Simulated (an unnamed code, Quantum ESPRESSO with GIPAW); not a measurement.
**Shieldings and field gradients in GeF2**

Aim: the magnetic shielding tensor of every site in GeF2 and the field gradients at its nuclei.

Method: DFT, PBEsol, plane-wave PAW (pslibrary 1.0.0 recipes), scalar-relativistic, GIPAW; a patched development version of the program, in Quantum ESPRESSO with GIPAW 8.0dev (patched build).

### 1. Set-up

Symmetry: P2_12_12_1, No. 19, orthorhombic system. Conventional cell: a = 4.682 Å, b = 5.158 Å, c = 8.312 Å, α = 90.00°, β = 90.00°, γ = 90.00°. Ge has 3 F at 1.79 to 2.09 Å nearest. Nearest to F lie 2 Ge at 1.90 to 2.09 Å. F has 1 Ge at 1.79 Å nearest. Farther neighbours and most contacts between anions are not listed.

The cell is an entry of the Crystallography Open Database; it need not be the form that is stable at ambient conditions.

### 2. Ground state

GIPAW is a response on top of the ground state, so the wavefunctions come first. Their errors pass straight into the induced current, hence the tight threshold. No empty states are asked for: the response is solved without them. The mesh has a spacing of 0.38 Å⁻¹ at most. The PAW files were made with ld1.x from the pslibrary 1.0.0 recipes, with GIPAW reconstruction switched on (the recipe of F slightly mended, as the packaged one fails to give a sound file).

The input, scf.in:

```
&control
  calculation = 'scf'
  prefix = 'x'
  outdir = './tmp/'
  pseudo_dir = './'
/
&system
  ibrav = 0
  nat = 12
  ntyp = 2
  ecutwfc = 55
  ecutrho = 330
  nbnd = 56
/
&electrons
  conv_thr = 1.0d-10
  mixing_beta = 0.7
  electron_maxstep = 100
/
ATOMIC_SPECIES
  Ge 72.630 Ge.pbesol-dn-kjpaw_psl.1.0.0-gipaw.UPF
  F 18.998 F.pbesol-n-kjpaw_psl.1.0.0-gipaw.UPF
CELL_PARAMETERS angstrom
  4.68200000 0.00000000 0.00000000
  0.00000000 5.15800000 0.00000000
  0.00000000 0.00000000 8.31200000
ATOMIC_POSITIONS crystal
  Ge 0.76600000 0.50830000 0.36890000
  Ge 0.73400000 0.49170000 0.86890000
  Ge 0.26600000 0.99170000 0.63110000
  Ge 0.23400000 0.00830000 0.13110000
  F 0.93300000 0.74600000 0.22100000
  F 0.56700000 0.25400000 0.72100000
  F 0.43300000 0.75400000 0.77900000
  F 0.06700000 0.24600000 0.27900000
  F 0.02900000 0.58300000 0.51800000
  F 0.47100000 0.41700000 0.01800000
  F 0.52900000 0.91700000 0.48200000
  F 0.97100000 0.08300000 0.98200000
K_POINTS automatic
  4 4 2 1 1 1
```

Run with:

```
$ mpirun -np 4 pw.x -nk 4 -in scf.in > scf.out
```

The log of the run:

```text
using ibrav=0 with symmetry is DISCOURAGED, use correct ibrav instead

     bravais-lattice index     =            0
     lattice parameter (alat)  =       8.8477  a.u.
     unit-cell volume          =    1354.6119 (a.u.)^3
     number of atoms/cell      =           12
     number of atomic types    =            2
     number of electrons       =       112.00
     number of Kohn-Sham states=           56
     kinetic-energy cutoff     =      55.0000  Ry
     charge density cutoff     =     330.0000  Ry
     scf convergence threshold =      1.0E-10
     mixing beta               =       0.7000
     number of iterations used =            8  plain     mixing
     Exchange-correlation= SLA-PW-PSX-PSC
                           (   1   4  10   8   0   0   0)
[...]
Ge               14.00    72.63000     Ge( 1.00)
     F                 7.00    18.99800     F ( 1.00)

      4 Sym. Ops. (no inversion) found ( 3 have fractional translation)
[...]
number of k points=     4
[...]
Dense  grid:   137129 G-vectors     FFT dimensions: (  54,  60,  96)

     Smooth grid:    74625 G-vectors     FFT dimensions: (  48,  48,  80)

     Check: negative core charge=   -0.000002

     Initial potential from superposition of free atoms

     starting charge     111.9972, renormalised to     112.0000
     Starting wfcs are   68 randomized atomic wfcs

     Self-consistent Calculation

     iteration #  1     ecut=    55.00 Ry     beta= 0.70
     Davidson diagonalization with overlap
     ethr =  1.00E-02,  avg # of iterations =  2.0

     total energy              =   -1720.03068364 Ry
     estimated scf accuracy    <       1.38473619 Ry

     iteration #  2     ecut=    55.00 Ry     beta= 0.70
     Davidson diagonalization with overlap
     ethr =  1.24E-03,  avg # of iterations =  3.0

     total energy              =   -1720.36265494 Ry
     estimated scf accuracy    <       1.87587836 Ry

     iteration #  3     ecut=    55.00 Ry     beta= 0.70
     Davidson diagonalization with overlap
     ethr =  1.24E-03,  avg # of iterations =  2.0

     total energy              =   -1720.70758033 Ry
     estimated scf accuracy    <       0.01162486 Ry

[...]
total energy              =   -1720.72071361 Ry
[...]
iteration # 12     ecut=    55.00 Ry     beta= 0.70
     Davidson diagonalization with overlap
     ethr =  2.90E-12,  avg # of iterations =  3.0

     total energy              =   -1720.72071361 Ry
     estimated scf accuracy    <          3.1E-10 Ry

     iteration # 13     ecut=    55.00 Ry     beta= 0.70
     Davidson diagonalization with overlap
     ethr =  2.73E-13,  avg # of iterations =  2.0

     End of self-consistent calculation
     [one-electron energies left out]

!    total energy              =   -1720.72071361 Ry
     total all-electron energy =    -18373.888311 Ry
     estimated scf accuracy    <          3.7E-11 Ry

     The total energy is the sum of the following terms:
     one-electron contribution =    -858.57830233 Ry
     hartree contribution      =     498.49542790 Ry
     xc contribution           =    -230.40323308 Ry
     ewald contribution        =    -588.28345169 Ry
     one-center paw contrib.   =    -541.95115441 Ry

     convergence has been achieved in  13 iterations
[...]
JOB DONE.
```

Wall time 29 s (4 MPI ranks of Intel Xeon Platinum 8488C (Sapphire Rapids), shared host); peak memory 1.1 GiB.

It converged in 13 cycles to an estimated accuracy of 4e-11 Ry, on 4 irreducible k-points.

### 3. Shieldings

A uniform field breaks periodicity, so gipaw.x applies it as a wave of small q and takes the limit. It solves for the first-order states, builds the induced current and gets the field at each nucleus by Biot–Savart; the PAW spheres add what the smooth waves miss near the nuclei. pawproj makes the reconstruction use the PAW data sets' own projectors.

The input, nmr.in:

```
&inputgipaw
  job = 'nmr'
  prefix = 'x'
  tmp_dir = './tmp/'
  restart_mode = 'from_scratch'
  verbosity = 'low'
  q_gipaw = 0.01
  spline_ps = .true.
  conv_threshold = 1.0d-11
  use_nmr_macroscopic_shape = .false.
  pawproj(1) = .true.
  pawproj(2) = .true.
/
```

Run with:

```
$ mpirun -np 4 gipaw.x -in nmr.in > nmr.out
```

The log of the run:

```text
[banner, memory and clock lines left out]
[a note of our patched build left out]

     Parallelizing q-star over 1 images

     IMPORTANT: XC functional enforced from input :
     Exchange-correlation= PBESOL
                           (   1   4  10   8   0   0   0)
     Any further DFT definition will be discarded
     Please, verify this is what you really want

     Check: negative core charge=   -0.000002
[...]
alpha_pv=     47.3791 eV

     spline_ps is .false., expect some extrapolation errors

     q-space interpolation up to    66.00 Rydberg

     GIPAW job: nmr
     NMR macroscopic correction: no
[...]
Computing the magnetic susceptibility     isolve=0    ethr=  0.1000E-10
     Starting from scratch
     k-point #    1 of     4      pool #  1    cpu time:       2.3
[...]
End of magnetic susceptibility calculation

     f-sum rule (1st term):
           -70.8475          0.0000          0.0000
             0.0000        -70.8520          0.0000
             0.0000          0.0000        -70.8490

     f-sum rule (2nd term):
            -2.9487          0.0000          0.0000
             0.0000         -2.9446          0.0000
             0.0000          0.0000         -2.9491

     f-sum rule (should be   -73.7767):
           -73.7962          0.0000          0.0000
             0.0000        -73.7966          0.0000
             0.0000          0.0000        -73.7981

[... susceptibilities left out ...]
     Contributions to the NMR chemical shifts: -------------------------------

     Macroscopic shape contribution in ppm:                    0.00
             0.0000          0.0000          0.0000
             0.0000          0.0000          0.0000
             0.0000          0.0000          0.0000

     Core contribution in ppm:

     Atom  1  Ge  pos: (  0.766000  0.559977  0.654912)  core sigma:        2450.56
     Atom  2  Ge  pos: (  0.734000  0.541689  1.542567)  core sigma:        2450.56
     Atom  3  Ge  pos: (  0.266000  1.092522  1.120398)  core sigma:        2450.56
     Atom  4  Ge  pos: (  0.234000  0.009144  0.232743)  core sigma:        2450.56
     Atom  5  F   pos: (  0.933000  0.821843  0.392343)  core sigma:         305.83
     Atom  6  F   pos: (  0.567000  0.279823  1.279998)  core sigma:         305.83
     Atom  7  F   pos: (  0.433000  0.830656  1.382966)  core sigma:         305.83
     Atom  8  F   pos: (  0.067000  0.271010  0.495311)  core sigma:         305.83
     Atom  9  F   pos: (  0.029000  0.642271  0.919610)  core sigma:         305.83
     Atom 10  F   pos: (  0.471000  0.459395  0.031956)  core sigma:         305.83
     Atom 11  F   pos: (  0.529000  1.010228  0.855699)  core sigma:         305.83
     Atom 12  F   pos: (  0.971000  0.091438  1.743354)  core sigma:         305.83

     Bare contribution in ppm:

     Atom  1  Ge  pos: (  0.766000  0.559977  0.654912)  bare sigma:          30.17
[...]
Atom  2  Ge  pos: (  0.734000  0.541689  1.542567)  bare sigma:          30.17
[...]
Atom  3  Ge  pos: (  0.266000  1.092522  1.120398)  bare sigma:          30.17
[...]
Atom  4  Ge  pos: (  0.234000  0.009144  0.232743)  bare sigma:          30.17
[...]
Atom  5  F   pos: (  0.933000  0.821843  0.392343)  bare sigma:          64.90
[...]
Atom  6  F   pos: (  0.567000  0.279823  1.279998)  bare sigma:          64.90
[...]
Atom  7  F   pos: (  0.433000  0.830656  1.382966)  bare sigma:          64.90
[...]
Atom  8  F   pos: (  0.067000  0.271010  0.495311)  bare sigma:          64.90
[...]
Atom  9  F   pos: (  0.029000  0.642271  0.919610)  bare sigma:          65.18
[...]
Atom 10  F   pos: (  0.471000  0.459395  0.031956)  bare sigma:          65.18
[...]
Atom 11  F   pos: (  0.529000  1.010228  0.855699)  bare sigma:          65.18
[...]
Atom 12  F   pos: (  0.971000  0.091438  1.743354)  bare sigma:          65.18
[...]
Diamagnetic contribution in ppm:

     Atom  1  Ge  pos: (  0.766000  0.559977  0.654912)  dia sigma:         281.43
[...]
Atom  2  Ge  pos: (  0.734000  0.541689  1.542567)  dia sigma:         281.43
[...]
Atom  3  Ge  pos: (  0.266000  1.092522  1.120398)  dia sigma:         281.43
[...]
Atom  4  Ge  pos: (  0.234000  0.009144  0.232743)  dia sigma:         281.43
[...]
Atom  5  F   pos: (  0.933000  0.821843  0.392343)  dia sigma:          42.79
[...]
Atom  6  F   pos: (  0.567000  0.279823  1.279998)  dia sigma:          42.79
[...]
Atom  7  F   pos: (  0.433000  0.830656  1.382966)  dia sigma:          42.79
[...]
Atom  8  F   pos: (  0.067000  0.271010  0.495311)  dia sigma:          42.79
[...]
Atom  9  F   pos: (  0.029000  0.642271  0.919610)  dia sigma:          42.76
[...]
Atom 10  F   pos: (  0.471000  0.459395  0.031956)  dia sigma:          42.76
[...]
Atom 11  F   pos: (  0.529000  1.010228  0.855699)  dia sigma:          42.76
[...]
Atom 12  F   pos: (  0.971000  0.091438  1.743354)  dia sigma:          42.76
[...]
Paramagnetic contribution in ppm:

     Atom  1  Ge  pos: (  0.766000  0.559977  0.654912)  para sigma:         146.29
[...]
Atom  2  Ge  pos: (  0.734000  0.541689  1.542567)  para sigma:         146.29
[...]
Atom  3  Ge  pos: (  0.266000  1.092522  1.120398)  para sigma:         146.29
[...]
Atom  4  Ge  pos: (  0.234000  0.009144  0.232743)  para sigma:         146.29
[...]
Atom  5  F   pos: (  0.933000  0.821843  0.392343)  para sigma:          60.69
[...]
Atom  6  F   pos: (  0.567000  0.279823  1.279998)  para sigma:          60.69
[...]
Atom  7  F   pos: (  0.433000  0.830656  1.382966)  para sigma:          60.69
[...]
Atom  8  F   pos: (  0.067000  0.271010  0.495311)  para sigma:          60.69
[...]
Atom  9  F   pos: (  0.029000  0.642271  0.919610)  para sigma:          60.30
[...]
Atom 10  F   pos: (  0.471000  0.459395  0.031956)  para sigma:          60.30
[...]
Atom 11  F   pos: (  0.529000  1.010228  0.855699)  para sigma:          60.30
[...]
Atom 12  F   pos: (  0.971000  0.091438  1.743354)  para sigma:          60.30
[...]
Paramagnetic US occ-occ contribution in ppm:

     Atom  1  Ge  pos: (  0.766000  0.559977  0.654912)  para_oo sigma:          -8.63
[...]
Atom  2  Ge  pos: (  0.734000  0.541689  1.542567)  para_oo sigma:          -8.63
[...]
Atom  3  Ge  pos: (  0.266000  1.092522  1.120398)  para_oo sigma:          -8.63
[...]
Atom  4  Ge  pos: (  0.234000  0.009144  0.232743)  para_oo sigma:          -8.63
[...]
Atom  5  F   pos: (  0.933000  0.821843  0.392343)  para_oo sigma:          -0.22
[...]
Atom  6  F   pos: (  0.567000  0.279823  1.279998)  para_oo sigma:          -0.22
[...]
Atom  7  F   pos: (  0.433000  0.830656  1.382966)  para_oo sigma:          -0.22
[...]
Atom  8  F   pos: (  0.067000  0.271010  0.495311)  para_oo sigma:          -0.22
[...]
Atom  9  F   pos: (  0.029000  0.642271  0.919610)  para_oo sigma:          -0.34
[...]
Atom 10  F   pos: (  0.471000  0.459395  0.031956)  para_oo sigma:          -0.34
[...]
Atom 11  F   pos: (  0.529000  1.010228  0.855699)  para_oo sigma:          -0.34
[...]
Atom 12  F   pos: (  0.971000  0.091438  1.743354)  para_oo sigma:          -0.34
[...]
Paramagnetic US L_R Q_R contribution in ppm:

     Atom  1  Ge  pos: (  0.766000  0.559977  0.654912)  para_lq sigma:       -1277.02
[...]
Atom  2  Ge  pos: (  0.734000  0.541689  1.542567)  para_lq sigma:       -1277.02
[...]
Atom  3  Ge  pos: (  0.266000  1.092522  1.120398)  para_lq sigma:       -1277.02
[...]
Atom  4  Ge  pos: (  0.234000  0.009144  0.232743)  para_lq sigma:       -1277.02
[...]
Atom  5  F   pos: (  0.933000  0.821843  0.392343)  para_lq sigma:        -324.32
[...]
Atom  6  F   pos: (  0.567000  0.279823  1.279998)  para_lq sigma:        -324.32
[...]
Atom  7  F   pos: (  0.433000  0.830656  1.382966)  para_lq sigma:        -324.32
[...]
Atom  8  F   pos: (  0.067000  0.271010  0.495311)  para_lq sigma:        -324.32
[...]
Atom  9  F   pos: (  0.029000  0.642271  0.919610)  para_lq sigma:        -321.93
[...]
Atom 10  F   pos: (  0.471000  0.459395  0.031956)  para_lq sigma:        -321.93
[...]
Atom 11  F   pos: (  0.529000  1.010228  0.855699)  para_lq sigma:        -321.93
[...]
Atom 12  F   pos: (  0.971000  0.091438  1.743354)  para_lq sigma:        -321.93
[...]
Total NMR chemical shifts in ppm: ---------------------------------------
     (adopting the Simpson convention for anisotropy and asymmetry)-----------

     Atom  1  Ge  pos: (  0.766000  0.559977  0.654912)  Total sigma:        1622.79
          1855.1928        181.7456        123.4978
           178.6977       1506.4705         17.0646
           143.3917         31.0266       1506.7214

     Ge      1    anisotropy:    520.09    eta:    0.2005
[...]
Atom  2  Ge  pos: (  0.734000  0.541689  1.542567)  Total sigma:        1622.79
[... its tensor is left out ...]
     Atom  3  Ge  pos: (  0.266000  1.092522  1.120398)  Total sigma:        1622.79
[... its tensor is left out ...]
     Atom  4  Ge  pos: (  0.234000  0.009144  0.232743)  Total sigma:        1622.79
[... its tensor is left out ...]
     Atom  5  F   pos: (  0.933000  0.821843  0.392343)  Total sigma:         149.66
           151.5226        104.1587        -91.2850
            99.2597        170.0186        -65.0831
           -92.6654        -68.1499        127.4471

     F       5    anisotropy:    264.30    eta:    0.2306
[...]
Atom  6  F   pos: (  0.567000  0.279823  1.279998)  Total sigma:         149.66
[... its tensor is left out ...]
     Atom  7  F   pos: (  0.433000  0.830656  1.382966)  Total sigma:         149.66
[... its tensor is left out ...]
     Atom  8  F   pos: (  0.067000  0.271010  0.495311)  Total sigma:         149.66
[... its tensor is left out ...]
     Atom  9  F   pos: (  0.029000  0.642271  0.919610)  Total sigma:         151.79
           184.8568         46.8956        112.1058
            47.3421        131.2567         50.7906
           109.2375         50.8065        139.2573

     F       9    anisotropy:    226.20    eta:    0.3819
[...]
Atom 10  F   pos: (  0.471000  0.459395  0.031956)  Total sigma:         151.79
[... its tensor is left out ...]
     Atom 11  F   pos: (  0.529000  1.010228  0.855699)  Total sigma:         151.79
[... its tensor is left out ...]
     Atom 12  F   pos: (  0.971000  0.091438  1.743354)  Total sigma:         151.79
[... its tensor is left out ...]
```

It took 4 min on 4 MPI ranks; peak memory 0.63 GiB.

The f-sum rule is met to 0.021 of 73.8 (0.03 %). Converged shieldings require that this miss be small, but a small miss does not prove them.

From the symmetric part of each tensor, with principal values σ11 ≤ σ22 ≤ σ33: σ_iso is their mean, the span is σ33 − σ11 and the skew 3(σ_iso − σ22)/span. (gipaw.x prints an anisotropy in another convention.)

```
site  atom no.  atoms in cell  σ_iso (ppm)  span (ppm)  skew
  Ge         1              4         1623         555  0.75
F(1)         5              4        149.7       284.6  0.71
F(2)         9              4        151.8       255.0  0.55
```

The macroscopic shape term is switched off. For a spherical sample the valence susceptibility of this run would add about 6 ppm to every site, a rough estimate, since the susceptibility converges slowly and lacks part of the PAW terms. Differences within the crystal don't depend on it, but shieldings of different compounds can't be compared to better than a few ppm without it.

In this run the largest span is that of Ge (site symmetry 1), with principal values 1415, 1484 and 1970 ppm.

(Part 1 of 2 ends here.)

[Banner, clock, file and message-heading lines were taken out of the pw.x and gipaw.x logs.]

[Logs are printed without paths, hosts, clocks, repeated set-up lines and the standing remarks that a program may print on its own settings, such as how far it seeks lower states.]

[Hosts, paths, dates, database ids (printed as entryN), source tags and the programs' standing remarks are cut or masked in the printed files.]

[Where no reference line passes its bar on scatter, no shift is given, so a measured shift of this compound may stand uncompared.]
